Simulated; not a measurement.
# Charge state −1 of H_i (antibonding, by C) in SiC (F-43m)

Wanted: the geometry of H_i (antibonding, by C) at charge −1 in SiC (F-43m), and the states that it brings. We take a cell of 54 host atoms with 1 H put in.

Main program and level: unnamed code; plane-wave PAW DFT, r2SCAN, HSE06 and PBE0; relaxation and single points of a defect supercell at fixed charge in a uniform background.

### 1. The starting structure

The cell holds 55 atoms: 27 Si, 27 C and 1 H. Its edges and angles: a = 9.242 Å, b = 9.242 Å, c = 9.242 Å, α = 60.0°, β = 60.0°, γ = 60.0°. It derives from SiC (space group F-43m). Nearest the centre at fractional (0.465, 0.465, 0.271): H55 at 0.00 Å, C28 at 1.10 Å, Si33 at 1.84 Å, Si45 at 1.84 Å, Si27 at 1.84 Å, C44 at 2.27 Å, C32 at 2.27 Å, C26 at 2.27 Å. The cell carries charge −1.

Structure file:

```xyz
55
Lattice="0.0000 6.5349 6.5349 6.5349 0.0000 6.5349 6.5349 6.5349 0.0000" Properties=species:S:1:pos:R:3 pbc="T T T"
Si    0.0000    0.0000    0.0000
C     1.0891    1.0891    1.0891
Si    2.1783    2.1783    0.0000
C     3.2674    3.2674    1.0891
Si    4.3566    4.3566    0.0000
C     5.4457    5.4457    1.0891
Si    2.1783    0.0000    2.1783
C     3.2674    1.0891    3.2674
Si    4.3566    2.1783    2.1783
C     5.4457    3.2674    3.2674
Si    6.5349    4.3566    2.1783
C     7.6240    5.4457    3.2674
Si    4.3566    0.0000    4.3566
C     5.4457    1.0891    5.4457
Si    6.5349    2.1783    4.3566
C     7.6240    3.2674    5.4457
Si    8.7132    4.3566    4.3566
C     9.8023    5.4457    5.4457
Si    0.0000    2.1783    2.1783
C     1.0891    3.2674    3.2674
Si    2.1783    4.3566    2.1783
C     3.2674    5.4457    3.2674
Si    4.3566    6.5349    2.1783
C     5.4457    7.6240    3.2674
Si    2.1783    2.1783    4.3566
C     3.2674    3.2674    5.4457
Si    4.3566    4.3566    4.3566
C     5.4457    5.4457    5.4457
Si    6.5349    6.5349    4.3566
C     7.6240    7.6240    5.4457
Si    4.3566    2.1783    6.5349
C     5.4457    3.2674    7.6240
Si    6.5349    4.3566    6.5349
C     7.6240    5.4457    7.6240
Si    8.7132    6.5349    6.5349
C     9.8023    7.6240    7.6240
Si    0.0000    4.3566    4.3566
C     1.0891    5.4457    5.4457
Si    2.1783    6.5349    4.3566
C     3.2674    7.6240    5.4457
Si    4.3566    8.7132    4.3566
C     5.4457    9.8023    5.4457
Si    2.1783    4.3566    6.5349
C     3.2674    5.4457    7.6240
Si    4.3566    6.5349    6.5349
C     5.4457    7.6240    7.6240
Si    6.5349    8.7132    6.5349
C     7.6240    9.8023    7.6240
Si    4.3566    4.3566    8.7132
C     5.4457    5.4457    9.8023
Si    6.5349    6.5349    8.7132
C     7.6240    7.6240    9.8023
Si    8.7132    8.7132    8.7132
C     9.8023    9.8023    9.8023
H     4.8107    4.8107    6.0808
```

The host's dielectric constants go in as inputs: 7.06 for the electrons alone, 10.43 with the ions, computed on the host (DFPT, PBEsol, on the r2SCAN cell), and a cell off the functional's own equilibrium shifts the ionic part.

The cell's shortest repeat is 9.2 Å.

### 2. Relaxing the atoms, r2SCAN

Each atom starts 0.05 Å or so off its site in a random direction: a symmetric start keeps its symmetry, and would miss off-centre moves and Jahn–Teller distortions. Forces are taken on a 2×2×2 shifted mesh. The cell holds 1 electron more than the neutral one, with a uniform background that keeps it neutral on the whole.

File qm1.relax/input.yaml:

```yaml
crystal:
  lattice:
    - [0.0, 2.17829624, 2.17829624]
    - [2.17829624, 0.0, 2.17829624]
    - [2.17829624, 2.17829624, 0.0]
  atoms:
    - { symbol: Si, position: [0.0, 0.0, 0.0] }
    - { symbol: C, position: [0.25, 0.25, 0.25] }
  supercell: [3, 3, 3]
  defects:
    - { interstitial: { symbol: H, position: [0.465256, 0.465256, 0.2709] } }
total_charge: -1
basis:
  ecutwfc: 500
  xc_grid: 2
hamiltonian:
  xc: r2scan
  pseudopotentials: { kind: paw, paw: { folder: soft_1 } }
kpoints:
  mp_grid: { grid: [2, 2, 2], shift: [0.5, 0.5, 0.5] }
scf:
  occupations: { method: fixed }
  max_iter: 80
output:
  forces: true
  charged_corrections:
    epsilon: 7.06
    static_epsilon: 10.43
    defect_position: [0.465256, 0.465256, 0.2709]
relax:
  f_tol: 0.02
  max_steps: 60
  random_displacement: { amplitude: 0.05, seed: 9820 }
checkpoint:
  write: "../qm1.relax.run"
  compress: false
  write_wavefunctions: true
  write_every: 100000
```

On the command line:

```console
$ dft run input.yaml --threads 4 --pin off --max-ram 18841MiB --backend cpu --events-out ev --progress --plain --runs-dir out
```

Numbers of over 12 decimals in the logs are rounded to 6 here.

Output:

```text
[... repeated set-up lines and file paths are left out, and long positions are rounded to six places ...]
Engine: dft, aarch64-unknown-linux-gnu
Pseudopotentials: kind: paw
Pseudopotential: Si, paw, valence charge 4, recommended cutoff 500 eV (meta_gga), soft_1/Si.paw
Pseudopotential: C, paw, valence charge 4, recommended cutoff 500 eV (meta_gga), soft_1/C.paw
Pseudopotential: H, paw, valence charge 1, recommended cutoff 500 eV (meta_gga), soft_1/H.paw
Functional definition: r2SCAN
  parameter k0 = 0.174
  parameter k1 = 0.065
  parameter a1 = 4.9479
  exchange = r2scan_x(k0 = k0, k1 = k1, a1 = a1)
  correlation = r2scan_c
Crystal: 55 atoms, lattice volume = 558.142 Å³
Basis set: ecut = 500 eV, 14163 PW (Γ), exchange–correlation on 144×144×144 points (8 copies of the dense FFT grid, shifted against one another)
Bands: 164, of which v1, the nominal top of the filled ones, is band 109 counted from 1 (108 counted from 0)
Symmetry: 1 space group operations
k-points: 4 of 8 (time reversal used)
Non-local potential: Si, projectors of the file, l = 0: 2, l = 1: 2, l = 2: 1
Non-local potential: C, projectors of the file, l = 0: 2, l = 1: 2, l = 2: 1
Non-local potential: H, projectors of the file, l = 0: 2, l = 1: 1
PAW form: soft (Blöchl's): semilocal exchange-correlation on the pseudo side does not see the compensation charge
PAW frozen core: Si, regenerated for the run's functional (the file was generated under x = pbe(κ = 0.804, μ = 0.219515), c = pbe(β = 0.066725))
PAW frozen core: C, regenerated for the run's functional (the file was generated under x = pbe(κ = 0.804, μ = 0.219515), c = pbe(β = 0.066725))
PAW one-centre angular grid: Si, 302 points (default); XC on 160 Gauss nodes
PAW one-centre angular grid: C, 302 points (default); XC on 219 of its mesh's 2255 points in the sphere
PAW one-centre angular grid: H, 302 points (default); XC on 160 Gauss nodes
Initial density: superposition of atomic densities (chi_scale 0.1, normalization cell, long waves kept (reshape's long-wave potential 0.01 eV rms))
Initial wavefunctions: pseudopotential atomic-orbital guess
Functional: x = r2scan, c = r2scan; τ floored in thin density (d = 2e-4 eV/Å³)
SCF iter   1: F=—  HF=-24092.551531 eV  |F-HF|=—  |Δ(HF+E_count)|=         —  Δρ=1.30e-1  dr2=1.16e2  dr2_τ=1.37e1  ethr=3.10e-3  ⟨swp⟩=5.0  Hψ=2305  notcnv=0  defer=200
preconditioner: auto → Resta (q_TF=auto, 2.333 Å⁻¹)  ε∞=3.9  [insulator: Δε(μ)=0.032 eV  Ē_g=13.646 eV  n_scr=112 (ndim 8)  ℏωp=23.2 eV  f_vac=0.000  ε∞_Penn≈3.9]
SCF iter   2: F=—  HF=-24064.013788 eV  |F-HF|=—  |Δ(HF+E_count)|=    2.85e1  Δρ=4.85e-2  dr2=1.22e1  dr2_τ=1.29e0  ethr=3.10e-3  ⟨swp⟩=4.0  Hψ=1493  notcnv=0  defer=204
SCF iter   3: F=—  HF=-24064.520053 eV  |F-HF|=—  |Δ(HF+E_count)|=   5.06e-1  Δρ=1.83e-2  dr2=1.19e0  dr2_τ=4.08e-2  ethr=3.10e-3  ⟨swp⟩=2.0  Hψ=1026  notcnv=0  defer=210
SCF iter   4: F=—  HF=-24064.768734 eV  |F-HF|=—  |Δ(HF+E_count)|=   2.49e-1  Δρ=1.54e-3  dr2=8.44e-3  dr2_τ=1.23e-3  ethr=5.46e-4  ⟨swp⟩=3.0  Hψ=907  notcnv=0  defer=212
SCF iter   5: F=—  HF=-24064.770637 eV  |F-HF|=—  |Δ(HF+E_count)|=   1.90e-3  Δρ=3.79e-4  dr2=8.09e-4  dr2_τ=8.28e-5  ethr=3.87e-6  ⟨swp⟩=2.0  Hψ=992  notcnv=0  defer=212
SCF iter   6: F=—  HF=-24064.770817 eV  |F-HF|=—  |Δ(HF+E_count)|=   1.80e-4  Δρ=1.08e-4  dr2=7.26e-5  dr2_τ=8.95e-6  ethr=3.71e-7  ⟨swp⟩=2.0  Hψ=899  notcnv=0  defer=212
SCF iter   7: F=-24064.770820 eV  HF=-24064.770820 eV  |F-HF|=4.08e-7  |Δ(HF+E_count)|=   2.82e-6  Δρ=2.75e-5  dr2=3.51e-6  dr2_τ=2.51e-7  ethr=4.59e-9  ⟨swp⟩=5.0  Hψ=2275  notcnv=0
SCF 1 converged in 7 iterations: F = -24064.770820 eV  dr2 = 3.51e-6
  greatest PAW one-centre occupation: 0.675 electrons in one spin orbital (limit 2), on the C atom at site 27 (counted from 0), in its partial waves of l = 0
relax step   1: F+E_penalty+E_count = -24064.77082040 eV  Δ(F+E_penalty+E_count) = +0.000e0 eV  max|allowed force component| = 3.496e0 eV/Å  Δτ_max = 0.0000 Å  (7 SCF iters, dr2 threshold 1.00e-5 eV, accepted)
[... the SCF cycles and remarks between the steps are left out from here to the last step ...]
relax step   2: F+E_penalty+E_count = -24066.47636191 eV  Δ(F+E_penalty+E_count) = -1.706e0 eV  max|allowed force component| = 1.624e0 eV/Å  Δτ_max = 0.0876 Å  (6 SCF iters, dr2 threshold 1.00e-4 eV, accepted)
relax step   3: F+E_penalty+E_count = -24066.80044281 eV  Δ(F+E_penalty+E_count) = -3.241e-1 eV  max|allowed force component| = 2.288e0 eV/Å  Δτ_max = 0.1335 Å  (5 SCF iters, dr2 threshold 1.00e-4 eV, accepted)
relax step   4: F+E_penalty+E_count = -24067.02090596 eV  Δ(F+E_penalty+E_count) = -2.205e-1 eV  max|allowed force component| = 2.522e-1 eV/Å  Δτ_max = 0.1088 Å  (5 SCF iters, dr2 threshold 1.00e-4 eV, accepted)
relax step   5: F+E_penalty+E_count = -24067.02977376 eV  Δ(F+E_penalty+E_count) = -8.868e-3 eV  max|allowed force component| = 2.885e-1 eV/Å  Δτ_max = 0.0498 Å  (4 SCF iters, dr2 threshold 3.97e-6 eV, accepted)
relax step   6: F+E_penalty+E_count = -24067.04489398 eV  Δ(F+E_penalty+E_count) = -1.512e-2 eV  max|allowed force component| = 3.391e-1 eV/Å  Δτ_max = 0.1976 Å  (5 SCF iters, dr2 threshold 5.20e-6 eV, accepted)
relax step   7: F+E_penalty+E_count = -24067.06121023 eV  Δ(F+E_penalty+E_count) = -1.632e-2 eV  max|allowed force component| = 2.525e-1 eV/Å  Δτ_max = 0.0173 Å  (3 SCF iters, dr2 threshold 1.00e-4 eV, accepted)
relax step   8: F+E_penalty+E_count = -24067.10023711 eV  Δ(F+E_penalty+E_count) = -3.903e-2 eV  max|allowed force component| = 3.001e-1 eV/Å  Δτ_max = 0.1960 Å  (4 SCF iters, dr2 threshold 3.53e-5 eV, accepted)
relax step   9: F+E_penalty+E_count = -24067.12896124 eV  Δ(F+E_penalty+E_count) = -2.872e-2 eV  max|allowed force component| = 3.367e-1 eV/Å  Δτ_max = 0.1953 Å  (4 SCF iters, dr2 threshold 4.99e-5 eV, accepted)
relax step  10: F+E_penalty+E_count = -24067.15648212 eV  Δ(F+E_penalty+E_count) = -2.752e-2 eV  max|allowed force component| = 1.172e-1 eV/Å  Δτ_max = 0.1141 Å  (4 SCF iters, dr2 threshold 1.00e-4 eV, accepted)
relax step  11: F+E_penalty+E_count = -24067.16632302 eV  Δ(F+E_penalty+E_count) = -9.841e-3 eV  max|allowed force component| = 1.133e-1 eV/Å  Δτ_max = 0.1029 Å  (6 SCF iters, dr2 threshold 1.66e-6 eV, accepted)
relax step  12: F+E_penalty+E_count = -24067.17780532 eV  Δ(F+E_penalty+E_count) = -1.148e-2 eV  max|allowed force component| = 2.976e-1 eV/Å  Δτ_max = 0.1483 Å  (6 SCF iters, dr2 threshold 1.56e-6 eV, accepted)
relax step  13: F+E_penalty+E_count = -24067.26678205 eV  Δ(F+E_penalty+E_count) = -8.898e-2 eV  max|allowed force component| = 1.082e0 eV/Å  Δτ_max = 0.1950 Å  (5 SCF iters, dr2 threshold 8.29e-5 eV, accepted)
relax step  14: F+E_penalty+E_count = -24067.62488894 eV  Δ(F+E_penalty+E_count) = -3.581e-1 eV  max|allowed force component| = 2.035e0 eV/Å  Δτ_max = 0.1903 Å  (5 SCF iters, dr2 threshold 1.00e-4 eV, accepted)
relax step  15: F+E_penalty+E_count = -24068.12684371 eV  Δ(F+E_penalty+E_count) = -5.020e-1 eV  max|allowed force component| = 1.898e0 eV/Å  Δτ_max = 0.2000 Å  (5 SCF iters, dr2 threshold 1.00e-4 eV, accepted)
relax step  16: F+E_penalty+E_count = -24068.66321356 eV  Δ(F+E_penalty+E_count) = -5.364e-1 eV  max|allowed force component| = 1.309e0 eV/Å  Δτ_max = 0.1952 Å  (5 SCF iters, dr2 threshold 1.00e-4 eV, accepted)
relax step  17: F+E_penalty+E_count = -24068.93648815 eV  Δ(F+E_penalty+E_count) = -2.733e-1 eV  max|allowed force component| = 3.464e-1 eV/Å  Δτ_max = 0.1979 Å  (5 SCF iters, dr2 threshold 1.00e-4 eV, accepted)
relax step  18: F+E_penalty+E_count = -24068.97243611 eV  Δ(F+E_penalty+E_count) = -3.595e-2 eV  max|allowed force component| = 1.425e-2 eV/Å  Δτ_max = 0.0346 Å  (5 SCF iters, dr2 threshold 8.41e-6 eV, accepted)
iter 1 solved again at ethr=3.35e-10 eV; its pass at ethr=3.10e-3 eV (dr2=7.31e-7 eV) is discarded
SCF iter   1: F=—  HF=-24068.972436 eV  |F-HF|=—  |Δ(HF+E_count)|=         —  Δρ=1.10e-5  dr2=7.28e-7  dr2_τ=1.17e-7  ethr=3.35e-10  ⟨swp⟩=1.0  Hψ=1544  notcnv=0  defer=207
SCF iter   2: F=—  HF=-24068.972436 eV  |F-HF|=—  |Δ(HF+E_count)|=   1.18e-8  Δρ=5.04e-6  dr2=1.20e-7  dr2_τ=7.75e-9  ethr=3.34e-10  ⟨swp⟩=2.0  Hψ=815  notcnv=0  defer=207
SCF iter   3: F=-24068.972436 eV  HF=-24068.972436 eV  |F-HF|=1.68e-8  |Δ(HF+E_count)|=   8.16e-8  Δρ=2.03e-6  dr2=1.67e-8  dr2_τ=8.02e-10  ethr=4.59e-11  ⟨swp⟩=4.0  Hψ=1888  notcnv=0
SCF 19 converged in 3 iterations: F = -24068.972436 eV  dr2 = 1.67e-8
relax step  19: F+E_penalty+E_count = -24068.97243640 eV  Δ(F+E_penalty+E_count) = -2.881e-7 eV  max|allowed force component| = 1.427e-2 eV/Å  Δτ_max = 0.0000 Å  (3 SCF iters, accepted)
NSCF: frozen V_eff on 4 k-points
the band table was solved once a step of the walk had ended and its energy, with any forces and stress, was formed, with the checks that follow a solve (3825 applications of the Hamiltonian). They found nothing against the state; [...]
iter 1 solved again at ethr=7.68e-12 eV; its pass at ethr=3.10e-3 eV (dr2=1.67e-8 eV) is discarded
SCF iter   1: F=—  HF=-24068.972436 eV  |F-HF|=—  |Δ(HF+E_count)|=         —  Δρ=2.03e-6  dr2=1.67e-8  dr2_τ=8.01e-10  ethr=7.68e-12  ⟨swp⟩=1.0  Hψ=1828  notcnv=0
SCF iter   2: F=-24068.972436 eV  HF=-24068.972436 eV  |F-HF|=7.00e-9  |Δ(HF+E_count)|=   1.17e-8  Δρ=1.32e-6  dr2=6.97e-9  dr2_τ=1.32e-10  ethr=7.67e-12  ⟨swp⟩=3.0  Hψ=1436  notcnv=0
SCF 20 converged in 2 iterations: F = -24068.972436 eV  dr2 = 6.97e-9
NSCF: frozen V_eff on 4 k-points
the band table was solved once a step of the walk had ended and its energy, with any forces and stress, was formed, with the checks that follow a solve (2444 applications of the Hamiltonian). They found nothing against the state; [...]
SCF converged after 2 iterations
Free energy (F): -24068.972436 eV
Harris-Foulkes:  -24068.972436 eV  (|F-HF|=7.00e-9)
Internal energy: -24068.972436 eV  (E = F + TS)
E sigma→0 (E₀):  -24068.972436 eV
Fermi energy:    9.721583 eV
--- Per-component energies (eV) ---
  E_band       = 704.910883
  E_kinetic    = 3650.924399
  E_local      = -2560.037195  (includes V_loc(G=0)·N_el)
  E_nonlocal   = 1191.067390
  E_hartree    = 870.921784
  E_xc         = -2761.582561
  E_vxc        = -3213.345041  (∫ρ·V_xc dr)
  E_paw        = -16739.597383  (= ΣΔE_a)
  E_vpaw       = -255.272101  (= ΣTr[D̂ρ^β])
  E_aug_tail   = 0.000282  (compensation charges beyond the density's cutoff)
  E_vtau       = 149.729625  (kinetic-family band-sum trace: ∫τ·v_τ [+ j·A + Jᵃ·Aᵃ] dr)
  E_ewald      = -7717.936564
  E_core_change = -2.732589  (= ΣΔE_core)
  E_smearing   = -0.000000  (= −TS)
  E_closure    = 0.000000  (closes the sum)
  E_deformation_potential = -18.133696  (in the stress; not in F)
  Σ components = -24068.972436   (vs F -24068.972436, Δ=0.00e0)
--- Forces (eV/Å), atoms counted from 1 ---
  atom   1  Si    -0.00736805    -0.00501491     0.00209299
  atom   2  C      0.00412281     0.00235233    -0.00193498
  [... 23 atoms left out ...]
  atom  26  C      0.00310564     0.00385344     0.00826045
  atom  27  Si    -0.00107453     0.00047622    -0.00872946
  atom  28  C      0.01422331     0.01001534     0.00294168
  [... 3 atoms left out ...]
  atom  32  C      0.01157308    -0.00268014     0.01123739
  atom  33  Si    -0.00880427     0.00846008     0.00807736
  [... 9 atoms left out ...]
  atom  43  Si    -0.00392443     0.00609494     0.00144904
  atom  44  C      0.00233446     0.00965112     0.00947344
  atom  45  Si     0.00683015    -0.00639122     0.00538097
  [... 3 atoms left out ...]
  atom  49  Si     0.00675506     0.00600728    -0.00070843
  [... 5 atoms left out ...]
  atom  55  H     -0.00765887    -0.00302921    -0.00280642
  max |Σ_I F_I| component: 1.39e-2 eV/Å
--- Charged-cell corrections in eV (Makov–Payne, q = -1.000 e, ε = 10.430) ---
  F (periodic)     = -24068.972436  (uncorrected; the corrections below are reported, never added to it)
  E_corr1          = +0.242156  (monopole, q²α_M/2εL)
  F Makov-Payne    = -24068.730280  (F + E_corr1; no measured alignment; for a localised charge, not one spread in a band: unchecked)
  no potential alignment in this run, which stands beside a crystal: run the host's input off dft write-host-input, and read the two finished runs by dft place-levels (neither reads a slab, a wire or a sheet, whose cell leaves a vacuum)
--- Band table (eV) ---
  k-point 0: bands = ["-6.7189", "-5.6261", "-4.9779", "-4.9009", [... 156 left out ...] "18.3221", "18.3223", "18.3478", "18.3651"]
  k-point 1: bands = ["-6.3490", "-5.9817", "-5.6092", "-5.2773", [... 156 left out ...] "18.0069", "18.0272", "18.2155", "18.2861"]
  [... further k-points left out ...]
--- Relaxed structure (19 steps of the walk, 19 accepted, 0 SCFs on fresh bases) ---
  F+E_penalty+E_count = -24068.97243640 eV   max|allowed force component| = 1.427e-2 eV/Å
  atoms:
    - { symbol: Si, position: [-0.001386, -0.003238, 0.001121] }
    - { symbol: C, position: [0.082246, 0.080372, 0.083960] }
    [... 23 atoms left out ...]
    - { symbol: C, position: [0.415500, 0.413633, 0.083969] }
    - { symbol: Si, position: [0.331606, 0.329730, 0.334779] }
    - { symbol: C, position: [0.411688, 0.409783, 0.421010] }
    [... 3 atoms left out ...]
    - { symbol: C, position: [0.411677, 0.750665, 0.080128] }
    - { symbol: Si, position: [0.341042, 0.660599, 0.330926] }
    [... 9 atoms left out ...]
    - { symbol: Si, position: [0.666325, 0.329733, -6.379340648898779e-6] }
    - { symbol: C, position: [0.752571, 0.409796, 0.080097] }
    - { symbol: Si, position: [0.662477, 0.339232, 0.330887] }
    [... 3 atoms left out ...]
    - { symbol: Si, position: [0.662444, 0.660560, 0.009535] }
    [... 5 atoms left out ...]
    - { symbol: H, position: [0.582067, 0.580268, 0.250642] }
```

The job ended after 4.9 min (4 threads of Arm Neoverse V2, shared host; peak memory 2.7 GiB).

The steps of the relaxation:

```
step  energy less that of the first step (eV)  largest force component (eV/Å)
   1                                   0.0000                          3.4956
   2                                  -1.7055                          1.6236
   3                                  -2.0296                          2.2885
   4                                  -2.2501                          0.2522
   5                                  -2.2590                          0.2885
   6                                  -2.2741                          0.3391
   7                                  -2.2904                          0.2525
   8                                  -2.3294                          0.3001
   9                                  -2.3581                          0.3367
  10                                  -2.3857                          0.1172
  11                                  -2.3955                          0.1133
  12                                  -2.4070                          0.2976
  13                                  -2.4960                          1.0821
  14                                  -2.8541                          2.0350
  15                                  -3.3560                          1.8976
  16                                  -3.8924                          1.3086
  17                                  -4.1657                          0.3464
  18                                  -4.2016                          0.0143
  19                                  -4.2016                          0.0143
```

The atoms that moved most (Å, from the sites as typed, ahead of the random displacement, the mean shift of all atoms taken out):

```
atom      dx      dy      dz  length
 H55   0.624   0.624   1.515   1.753
Si51  -0.051  -0.051  -0.068   0.099
 C28  -0.012  -0.011  -0.078   0.079
Si49   0.027   0.028  -0.068   0.078
 C44  -0.061  -0.012  -0.028   0.068
 C32  -0.012  -0.061  -0.028   0.068
Si45   0.028  -0.051   0.011   0.059
Si33  -0.050   0.027   0.011   0.058
```

The largest force component ends at 0.0143 eV/Å, within the tolerance of 0.02 eV/Å. The energy fell by 4.20 eV, counted from the randomly displaced start.

Neighbours of H55 at the end:

```
atom  distance (Å)
Si51         1.817
Si33         1.819
Si45         1.819
Si49         1.819
 C34         2.227
 C28         2.228
 C50         2.228
 C32         2.228
 C46         2.228
 C44         2.229
```

[end of part 1 of 2]

[Logs are printed without paths, hosts, clocks, repeated set-up lines and the standing remarks that a program may print on its own settings, such as how far it seeks lower states.]

[Hosts, paths, dates, database ids (printed as entryN), source tags and the programs' standing remarks are cut or masked in the printed files.]

[A defect's name tells the site on which it was built; relaxed atoms can leave that site.]

[For some hosts the program warned that the k-mesh of the response run may be too coarse for force constants and the static dielectric constant; such warnings are not shown here.]
